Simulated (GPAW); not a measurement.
# Local fields in the sheet polarisability of MoSeS (2H monolayer (Janus))

What do local fields do to the response of MoSeS (2H monolayer (Janus))?

Program: GPAW 26.7.0. Level of theory: PBE and many-body steps on it, plane waves. Results are calculated unless marked as measured.

### 1. The structure

The cell holds 3 atoms: 1 Mo, 1 S and 1 Se. Cell: a = 3.249 Å, b = 3.249 Å, c = 14.500 Å, α = 90.0°, β = 90.0°, γ = 120.0°. Vacuum lies along c.

Structure file:

```xyz
3
Lattice="3.2493 0.0000 0.0000 -1.6246 2.8140 0.0000 0.0000 0.0000 14.5000" Properties=species:S:1:pos:R:3
Mo    0.0000    1.8760    7.3082
S     1.6246    0.9380    8.8376
Se    1.6246    0.9380    5.6042
```

The structure was relaxed with PBE. The runs that relaxed it are not among those shown.

### 2. Empty states on the mesh, 18×18×1 mesh, 79 bands

This step: GPAW 26.7.0; DFT, PBE, plane waves, PAW.

The sums over transitions need many empty states on a uniform mesh; this step solves for them.

Contents of run.py:

```python
import json
import numpy as np
from gpaw.mpi import world
from gpaw import GPAW

calc = GPAW('gs.gpw').fixed_density(kpts={'size': (18, 18, 1), 'gamma': True},
    nbands=92,
    convergence={'bands': 79},
    txt='nscf.txt')
calc.write('full.gpw', mode='all')
res = {}
kpts = calc.get_ibz_k_points()
res['kpts'] = kpts
res['eigenvalues'] = [calc.get_eigenvalues(kpt=k) for k in range(len(kpts))]
res['n_electrons'] = calc.get_number_of_electrons()

if world.rank == 0:
    with open('result.json', 'w') as f:
        json.dump(res, f, default=lambda x: x.tolist())
```

Started as:

```sh
$ mpirun -n 16 gpaw python run.py
```

Numbers of over 12 decimals in the logs are rounded to 6 here.

Output:

```text
Diagonalizing LCAO Hamiltonian
Converting LCAO to pw mode
convergence criteria:
- Maximum integral of absolute [eigenst]ate change: 4e-08 eV^2 / valence electron
maximum number of iterations: 100

SCF iterations
|iter     |     time |      energy | eigst |  dens |
|iter:   1|  |             | +3.79 |       |
|iter:   2|  |             | +2.54 |       |
|iter:   3|  |             | +1.46 |       |
[...]
|iter:  11|  |             | -6.51 |       |
|iter:  12|  |             | -7.15 |       |
|iter:  13|  |             | -7.64c|       |
SCF steps: 13
  __  _  _
 | _ |_)|_||  |
 |__||  | ||/\| - 26.7.0

Input parameters:
  mode=PW(ecut=450.000000),
  convergence={'bands': 79},
  gpts=array([16, 16, 72]),
  kpts=MonkhorstPack(size=(18, 18, 1), gamma=True),
  maxiter=100,
  nbands=92,
  occupations=Occupations(name='fermi-dirac', width=0.001, fixmagmom=False),
  parallel={},
  xc=XC(name='PBE')
# Writing to full.gpw (mode='all')
  [... matrices ...]

timing:  # [seconds]
  Total: 0.115  # ━━━━━━━━━━━━━━━━━━━━━━━━━━━━━━━━━━━━━━━━━━━━━━━━━━━━━━━━━━━
```

Wall time 16 s (16 MPI ranks of Arm Neoverse V2, shared host); peak memory 2.8 GiB; 4.2 min of CPU time.

This step gave:

- gap: 1.556 eV
- k of the valence top: 0.3333, 0.3333, 0
- k of the conduction bottom: 0.3333, 0.3333, 0
- least direct gap: 1.556 eV
- k points computed: 37
- lowest point of the top converged band, above the valence top: 33.04 eV

On this mesh the gap is 1.556 eV.

### 3. RPA response

The response function is computed on a frequency grid, with local fields up to the given cutoff.

This step: linear response, RPA, on PBE, plane waves, PAW.

Contents of run.py:

```python
import json
import numpy as np
from gpaw.mpi import world
from gpaw.response.df import DielectricFunction

df = DielectricFunction('full.gpw',
    ecut=50,
    nbands=79,
    eta=0.2,
    frequencies={'type': 'nonlinear', 'domega0': 0.05, 'omega2': 10.0},
    intraband=False,
    truncation='2D',
    txt='df.txt')
res = {'optical': {}, 'eels': []}
for d in 'x':
    y0, y = df.get_polarizability(direction=d, xc='RPA', filename=None)
    res['optical'][d] = [y0.real, y0.imag, y.real, y.imag]
res['w'] = df.get_frequencies()
for q_c in [[0.0555555556, 0, 0], [0.2222222222, 0, 0], [0.5, 0, 0], [0.7777777778, 0, 0], [1.2222222222, 0, 0]]:
    res['eels'].append(df.get_eels_spectrum(q_c=q_c, xc='RPA', filename=None))

if world.rank == 0:
    with open('result.json', 'w') as f:
        json.dump(res, f, default=lambda x: x.tolist())
```

Started as:

```sh
$ mpirun -n 16 gpaw python run.py
```

Output:

```text
Using integrator: PointIntegrator
NonLinearFrequencyDescriptor(from 0.000 to 97.483 eV, 388 points)
Nonperiodic BCs:  [False False  True]
Using integrator: PointIntegrator
NonLinearFrequencyDescriptor(from 0.000 to 97.483 eV, 388 points)
Nonperiodic BCs:  [False False  True]

Calculating chi0 body with:
    Ground state adapter containing:
    Number of spins: 1
    Number of kpoints: 324
    Number of irreducible kpoints: 37
    Number of completely occupied states: 13
    Number of partially occupied states: 13
    Occupied states memory: 3.65625 M / cpu

    Linear response parametrization:
    q_c: [0.0, 0.0, 0.0]
    Number of frequency points: 388
    Planewave cutoff: 50.0
    Number of bands: 79
    Number of planewaves: 95
    Broadening (eta): 0.2
    comm.size: 16
    kncomm.size: 16
    blockcomm.size: 1

    Memory estimate of potentially large arrays:
        chi0_wGG: 53.431702 M / cpu
Integrating chi0 body.

Symmetries of q_c:
    Direct symmetries (Uq -> q): 6
    Indirect symmetries (TUq -> q): 6
In total 12 allowed symmetries.

  [... matrices ...]
37 groups of equivalent kpoints. 88.580247% reduction.

Integral kind: spectral function

Calculating chi0 optical extensions with:
    Ground state adapter containing:
    Number of spins: 1
    Number of kpoints: 324
    Number of irreducible kpoints: 37
    Number of completely occupied states: 13
    Number of partially occupied states: 13
    Occupied states memory: 3.65625 M / cpu

    Linear response parametrization:
    Number of frequency points: 388
    Planewave cutoff: 50.0
    Number of bands: 79
    Number of planewaves: 95
    Broadening (eta): 0.2
Integrating chi0 head and wings.

Symmetries of q_c:
    Direct symmetries (Uq -> q): 6
    Indirect symmetries (TUq -> q): 6
In total 12 allowed symmetries.

  [... matrices ...]
37 groups of equivalent kpoints. 88.580247% reduction.

Integral kind: spectral function wings

Calculating chi0 body with:
    Ground state adapter containing:
    Number of spins: 1
    Number of kpoints: 324
    Number of irreducible kpoints: 37
    Number of completely occupied states: 13
    Number of partially occupied states: 13
    Occupied states memory: 3.65625 M / cpu

    Linear response parametrization:
    q_c: [0.0555555556, 0.0, 0.0]
    Number of frequency points: 388
    Planewave cutoff: 50.0
    Number of bands: 79
    Number of planewaves: 95
    Broadening (eta): 0.2
    comm.size: 16
    kncomm.size: 16
    blockcomm.size: 1

    Memory estimate of potentially large arrays:
        chi0_wGG: 53.431702 M / cpu
Integrating chi0 body.

Symmetries of q_c:
    Direct symmetries (Uq -> q): 2
    Indirect symmetries (TUq -> q): 0
In total 2 allowed symmetries.

  [... matrices ...]
171 groups of equivalent kpoints. 47.222222% reduction.

Integral kind: spectral function

[... 4 further calls ...]
```

It took 19 s on 16 MPI ranks; peak memory 7.6 GiB; 5.1 min of CPU time.

This step gave:

* static polarisability of the sheet (Å): 6.758
* the same without local fields: 7.162

The static value is 6.76.

RPA, broadening 0.2 eV. The Im polarisability of the sheet by photon energy; read off at these points:

```csv
photon energy (eV),"xx, no local fields (Å)","xx, local fields (Å)"
0.0,0,0
1.0,0.479,0.424
2.0,4.35,3.65
2.8,10.3,10.5
3.0,10.1,10.7
4.0,7.22,7.12
5.0,5.02,4.53
6.0,3.98,3.85
7.0,1.97,1.92
8.0,1.18,1.16
9.0,1.66,1.51
10.0,2.34,1.83
10.2,2.59,2.03
11.0,2.27,1.86
12.0,1.53,1.28
13.0,1.34,1.10
14.0,1.03,0.836
15.0,0.832,0.690
16.0,0.576,0.488
17.0,0.394,0.492
18.0,0.276,0.503
19.0,0.219,0.359
20.0,0.169,0.290
21.0,0.135,0.250
22.0,0.118,0.202
23.0,0.0951,0.171
24.0,0.0779,0.132
25.0,0.0724,0.111
26.0,0.0618,0.0910
27.0,0.0539,0.0805
28.0,0.0510,0.0671
29.0,0.0440,0.0583
30.0,0.0412,0.0538
31.0,0.0427,0.0521
32.0,0.0422,0.0473
33.0,0.0395,0.0401
34.0,0.0402,0.0398
35.0,0.0437,0.0422
36.0,0.0736,0.0448
37.0,0.580,0.0557
38.0,0.418,0.0660
39.0,0.192,0.0644
```

### 4. RPA response, local-field cutoff (18×18×1 mesh, 79 bands, screening to 15 eV, broadening 0.2 eV)

run.py, as its differences from that of step 3:

```diff
@@ -6,3 +6,3 @@
 df = DielectricFunction('full.gpw',
-    ecut=50,
+    ecut=15,
     nbands=79,
@@ -18,3 +18,3 @@
 res['w'] = df.get_frequencies()
-for q_c in [[0.0555555556, 0, 0], [0.2222222222, 0, 0], [0.5, 0, 0], [0.7777777778, 0, 0], [1.2222222222, 0, 0]]:
+for q_c in [[0.5, 0, 0]]:
     res['eels'].append(df.get_eels_spectrum(q_c=q_c, xc='RPA', filename=None))
```

Started as:

```sh
$ mpirun -n 16 gpaw python run.py
```

Output:

```text
Using integrator: PointIntegrator
NonLinearFrequencyDescriptor(from 0.000 to 97.483 eV, 388 points)
Nonperiodic BCs:  [False False  True]
Using integrator: PointIntegrator
NonLinearFrequencyDescriptor(from 0.000 to 97.483 eV, 388 points)
Nonperiodic BCs:  [False False  True]

Calculating chi0 body with:
    Ground state adapter containing:
    Number of spins: 1
    Number of kpoints: 324
    Number of irreducible kpoints: 37
    Number of completely occupied states: 13
    Number of partially occupied states: 13
    Occupied states memory: 3.65625 M / cpu

    Linear response parametrization:
    q_c: [0.0, 0.0, 0.0]
    Number of frequency points: 388
    Planewave cutoff: 15.0
    Number of bands: 79
    Number of planewaves: 9
    Broadening (eta): 0.2
    comm.size: 16
    kncomm.size: 16
    blockcomm.size: 1

    Memory estimate of potentially large arrays:
        chi0_wGG: 0.479553 M / cpu
Integrating chi0 body.

Symmetries of q_c:
    Direct symmetries (Uq -> q): 6
    Indirect symmetries (TUq -> q): 6
In total 12 allowed symmetries.

  [... matrices ...]
37 groups of equivalent kpoints. 88.580247% reduction.

Integral kind: spectral function

Calculating chi0 optical extensions with:
    Ground state adapter containing:
    Number of spins: 1
    Number of kpoints: 324
    Number of irreducible kpoints: 37
    Number of completely occupied states: 13
    Number of partially occupied states: 13
    Occupied states memory: 3.65625 M / cpu

    Linear response parametrization:
    Number of frequency points: 388
    Planewave cutoff: 15.0
    Number of bands: 79
    Number of planewaves: 9
    Broadening (eta): 0.2
Integrating chi0 head and wings.

Symmetries of q_c:
    Direct symmetries (Uq -> q): 6
    Indirect symmetries (TUq -> q): 6
In total 12 allowed symmetries.

  [... matrices ...]
37 groups of equivalent kpoints. 88.580247% reduction.

Integral kind: spectral function wings

Calculating chi0 body with:
    Ground state adapter containing:
    Number of spins: 1
    Number of kpoints: 324
    Number of irreducible kpoints: 37
    Number of completely occupied states: 13
    Number of partially occupied states: 13
    Occupied states memory: 3.65625 M / cpu

    Linear response parametrization:
    q_c: [0.5, 0.0, 0.0]
    Number of frequency points: 388
    Planewave cutoff: 15.0
    Number of bands: 79
    Number of planewaves: 20
    Broadening (eta): 0.2
    comm.size: 16
    kncomm.size: 16
    blockcomm.size: 1

    Memory estimate of potentially large arrays:
        chi0_wGG: 2.3681640625 M / cpu
Integrating chi0 body.

Symmetries of q_c:
    Direct symmetries (Uq -> q): 2
    Indirect symmetries (TUq -> q): 2
In total 4 allowed symmetries.

  [... matrices ...]
91 groups of equivalent kpoints. 71.913580% reduction.

Integral kind: spectral function
```

Run time: 5.8 s. Hardware: 16 MPI ranks; peak memory 4.8 GiB; 85 s of CPU time.

This step gave:

| Item | Value |
| --- | --- |
| static polarisability of the sheet (Å) | 7.162 |
| the same without local fields | 7.162 |

The static value is 7.16.

RPA, broadening 0.2 eV. Table of Im polarisability of the sheet by photon energy; read off at these points:

```csv
photon energy (eV),"xx, no local fields (Å)","xx, local fields (Å)"
0.0,0,0
2.0,4.35,4.35
2.8,10.3,10.3
4.0,7.22,7.22
6.0,3.98,3.98
8.0,1.18,1.18
10.0,2.34,2.34
12.0,1.53,1.53
14.0,1.03,1.03
16.0,0.576,0.576
18.0,0.276,0.276
20.0,0.169,0.169
22.0,0.118,0.118
24.0,0.0779,0.0779
26.0,0.0618,0.0618
28.0,0.0510,0.0510
30.0,0.0412,0.0412
32.0,0.0422,0.0422
34.0,0.0402,0.0402
36.0,0.0736,0.0736
38.0,0.418,0.418
```

### 5. RPA response, fewer bands (18×18×1 mesh, 15 bands, screening to 50 eV, broadening 0.2 eV)

run.py, as its differences from that of step 4:

```diff
@@ -6,4 +6,4 @@
 df = DielectricFunction('full.gpw',
-    ecut=15,
-    nbands=79,
+    ecut=50,
+    nbands=15,
     eta=0.2,
@@ -18,3 +18,3 @@
 res['w'] = df.get_frequencies()
-for q_c in [[0.5, 0, 0]]:
+for q_c in []:
     res['eels'].append(df.get_eels_spectrum(q_c=q_c, xc='RPA', filename=None))
```

Started as:

```sh
$ mpirun -n 16 gpaw python run.py
```

Output:

```text
Using integrator: PointIntegrator
NonLinearFrequencyDescriptor(from 0.000 to 64.273 eV, 352 points)
Nonperiodic BCs:  [False False  True]
Using integrator: PointIntegrator
NonLinearFrequencyDescriptor(from 0.000 to 64.273 eV, 352 points)
Nonperiodic BCs:  [False False  True]

Calculating chi0 body with:
    Ground state adapter containing:
    Number of spins: 1
    Number of kpoints: 324
    Number of irreducible kpoints: 37
    Number of completely occupied states: 13
    Number of partially occupied states: 13
    Occupied states memory: 3.65625 M / cpu

    Linear response parametrization:
    q_c: [0.0, 0.0, 0.0]
    Number of frequency points: 352
    Planewave cutoff: 50.0
    Number of bands: 15
    Number of planewaves: 95
    Broadening (eta): 0.2
    comm.size: 16
    kncomm.size: 16
    blockcomm.size: 1

    Memory estimate of potentially large arrays:
        chi0_wGG: 48.47412109375 M / cpu
Integrating chi0 body.

Symmetries of q_c:
    Direct symmetries (Uq -> q): 6
    Indirect symmetries (TUq -> q): 6
In total 12 allowed symmetries.

  [... matrices ...]
37 groups of equivalent kpoints. 88.580247% reduction.

Integral kind: spectral function

Calculating chi0 optical extensions with:
    Ground state adapter containing:
    Number of spins: 1
    Number of kpoints: 324
    Number of irreducible kpoints: 37
    Number of completely occupied states: 13
    Number of partially occupied states: 13
    Occupied states memory: 3.65625 M / cpu

    Linear response parametrization:
    Number of frequency points: 352
    Planewave cutoff: 50.0
    Number of bands: 15
    Number of planewaves: 95
    Broadening (eta): 0.2
Integrating chi0 head and wings.

Symmetries of q_c:
    Direct symmetries (Uq -> q): 6
    Indirect symmetries (TUq -> q): 6
In total 12 allowed symmetries.

  [... matrices ...]
37 groups of equivalent kpoints. 88.580247% reduction.

Integral kind: spectral function wings
```

Run time: 4 s. Hardware: 16 MPI ranks; peak memory 2.8 GiB; 59 s of CPU time.

Numbers from this step:

```yaml
static_polarisability_of_the_sheet_a: 4.558
the_same_without_local_fields: 4.772
```

### 6. RPA response, scissors (18×18×1 mesh, 79 bands, screening to 50 eV, broadening 0.2 eV)

run.py, as its differences from that of step 5:

```diff
@@ -7,3 +7,3 @@
     ecut=50,
-    nbands=15,
+    nbands=79,
     eta=0.2,
@@ -12,2 +12,3 @@
     truncation='2D',
+    eshift=0.5,
     txt='df.txt')
```

Started as:

```sh
$ mpirun -n 16 gpaw python run.py
```

Output:

```text
Using integrator: PointIntegrator
NonLinearFrequencyDescriptor(from 0.000 to 97.483 eV, 388 points)
Nonperiodic BCs:  [False False  True]
Using integrator: PointIntegrator
NonLinearFrequencyDescriptor(from 0.000 to 97.483 eV, 388 points)
Nonperiodic BCs:  [False False  True]

Calculating chi0 body with:
    Ground state adapter containing:
    Number of spins: 1
    Number of kpoints: 324
    Number of irreducible kpoints: 37
    Number of completely occupied states: 13
    Number of partially occupied states: 13
    Occupied states memory: 3.65625 M / cpu

[...]
Ground state adapter containing:
    Number of spins: 1
    Number of kpoints: 324
    Number of irreducible kpoints: 37
    Number of completely occupied states: 13
    Number of partially occupied states: 13
    Occupied states memory: 3.65625 M / cpu

    Linear response parametrization:
    Number of frequency points: 388
    Planewave cutoff: 50.0
    Number of bands: 79
    Number of planewaves: 95
    Broadening (eta): 0.2
Integrating chi0 head and wings.

Symmetries of q_c:
    Direct symmetries (Uq -> q): 6
    Indirect symmetries (TUq -> q): 6
In total 12 allowed symmetries.

  [... matrices ...]
37 groups of equivalent kpoints. 88.580247% reduction.

Integral kind: spectral function wings
```

It took 5.4 s on 16 MPI ranks; peak memory 5.7 GiB.

This step gave:

```yaml
static_polarisability_of_the_sheet_a: 5.922
the_same_without_local_fields: 6.249
```

The static value is 5.92.

### 7. RPA response, unknown integration mode (18×18×1 mesh, 79 bands, screening to 30 eV, broadening 0.2 eV)

run.py, as its differences from that of step 6:

```diff
@@ -6,3 +6,3 @@
 df = DielectricFunction('full.gpw',
-    ecut=50,
+    ecut=30,
     nbands=79,
@@ -12,3 +12,3 @@
     truncation='2D',
-    eshift=0.5,
+    integrationmode='gaussian',
     txt='df.txt')
```

Started as:

```sh
$ mpirun -n 16 gpaw python run.py
```

Output:

```text

--- the script ended with ---
ValueError: Integration mode "gaussian" not implemented.
```

Run time: 12 s. Hardware: 16 MPI ranks; peak memory 2.4 GiB.

The run stopped with an error after 12 s.

The program's words: ValueError: Integration mode "gaussian" not implemented.

The fault put into this input: unknown integration mode.

### 8. The runs together

Times are wall times on 16 MPI ranks of Arm Neoverse V2, shared host, good to a factor of about two.

The polarisability of a sheet is α = (ε − 1) L / 4π, with L the height of the cell, and does not depend on L.

```csv
run,static polarisability (Å),without local fields,time
RPA response,6.76,7.16,19 s
"RPA response, local-field cutoff (18×18×1 mesh, 79 bands, screening to 15 eV, broadening 0.2 eV)",7.16,7.16,5.8 s
"RPA response, fewer bands (18×18×1 mesh, 15 bands, screening to 50 eV, broadening 0.2 eV)",4.56,4.77,4 s
"RPA response, scissors (18×18×1 mesh, 79 bands, screening to 50 eV, broadening 0.2 eV)",5.92,6.25,5.4 s
```

### 9. Outcome

```yaml
rpa_response: static polarisability (Å) 6.76
rpa_response_local_field_cutoff_18x18x1_mesh_79_bands_screening_to_15_ev_broadening_0p2_ev: static polarisability (Å) 7.16
rpa_response_fewer_bands_18x18x1_mesh_15_bands_screening_to_50_ev_broadening_0p2_ev: static polarisability (Å) 4.56
rpa_response_scissors_18x18x1_mesh_79_bands_screening_to_50_ev_broadening_0p2_ev: static polarisability (Å) 5.92
```

What this shows: In the optical limit the electronic static polarisability (Å) is 6.76, against 7.16 without local fields. RPA response, local-field cutoff (18×18×1 mesh, 79 bands, screening to 15 eV, broadening 0.2 eV): static polarisability (Å) = 7.16. RPA response, fewer bands (18×18×1 mesh, 15 bands, screening to 50 eV, broadening 0.2 eV): static polarisability (Å) = 4.56. RPA response, scissors (18×18×1 mesh, 79 bands, screening to 50 eV, broadening 0.2 eV): static polarisability (Å) = 5.92. ε(0) converges slowly with a Γ-centred mesh, and this one is not shown settled. Unless a shift is named, the levels are those of the density functional, and only a kernel with a long-range part can bind an exciton.

[Paths, hosts, dates, memory and timing lines, banners, echoed tables and standing remarks are left out of the program output.]

[Logs are printed without paths, hosts, clocks, repeated set-up lines and the standing remarks that a program may print on its own settings, such as how far it seeks lower states.]

[Runs of the session that timed out or met a known fault of the program may be left out.]

[Hosts, paths, dates, database ids (printed as entryN), source tags and the programs' standing remarks are cut or masked in the printed files.]
